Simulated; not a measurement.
# Is the response still linear at 0.5 V/Å? 1T-BiSBr 5 layers, AA

The dipole of a slab grows in proportion to a weak field along its normal. Does the weak-field slope carry to a strong field?

**Method.** Plane waves with PAW datasets (the program's set soft_2), PBE-D3(BJ); atoms held at their relaxed places, 18 Å of vacuum, dipole correction, cell area 14.23 Å², 12×12 k-points, smearing 0.02585 eV. Without field the slab has a gap of 1.57 eV.

| run | field (V/Å) | dipole (e·Å) |
| --- | --- | --- |
| run 1 | −0.10 | −0.18027 |
| run 2 | 0.00 | 0.01951 |
| run 3 | 0.10 | 0.21909 |
| run 4 | 0.50 | ? |

**Question.** What value belongs in the row marked “?”, and how far can the other rows tell?

A least-squares line through the 3 rows shown has slope 1.996800 and intercept 0.019443; no row lies more than 0.00007 e·Å off it. A perfect conductor with that slope would be 180.95 × 1.99680 / 14.23 = 25.39 Å thick. At 0.50 it gives 1.996800 × 0.50 + 0.019443 = 1.01784 e·Å, beyond the rows fitted. Rounding and scatter of the rows alone allow about ±0.00034 e·Å there.

The run itself gives 1.04497 e·Å: a miss of +0.02713 e·Å. That is 2.7 % of the induced dipole, a small departure from the straight line; meanwhile the gap has gone from 1.57 eV to 0.09 eV.

Caveats: Ions are held, so this is the electronic response. Of the series that stay linear within 1 %, this collection keeps about one in seven, and it keeps all that bend. Spin-orbit coupling is left out, which changes the bands of elements this heavy.

Wall times in the study that this comes from, which may hold more runs than are used here (PBE-D3(BJ), BiSBr, 15 atoms, k-mesh 12×12×1, cutoff 420 eV), all on 4 threads of AMD EPYC 7R13 (Zen 3), shared host:

| run | runs | wall time |
| --- | --- | --- |
| cell relaxation | 1 | 8.8 min |
| SCF, bands and DOS | 2 | 89 s to 1.8 min each |
| SCF and bands | 3 | 82 to 92 s each |
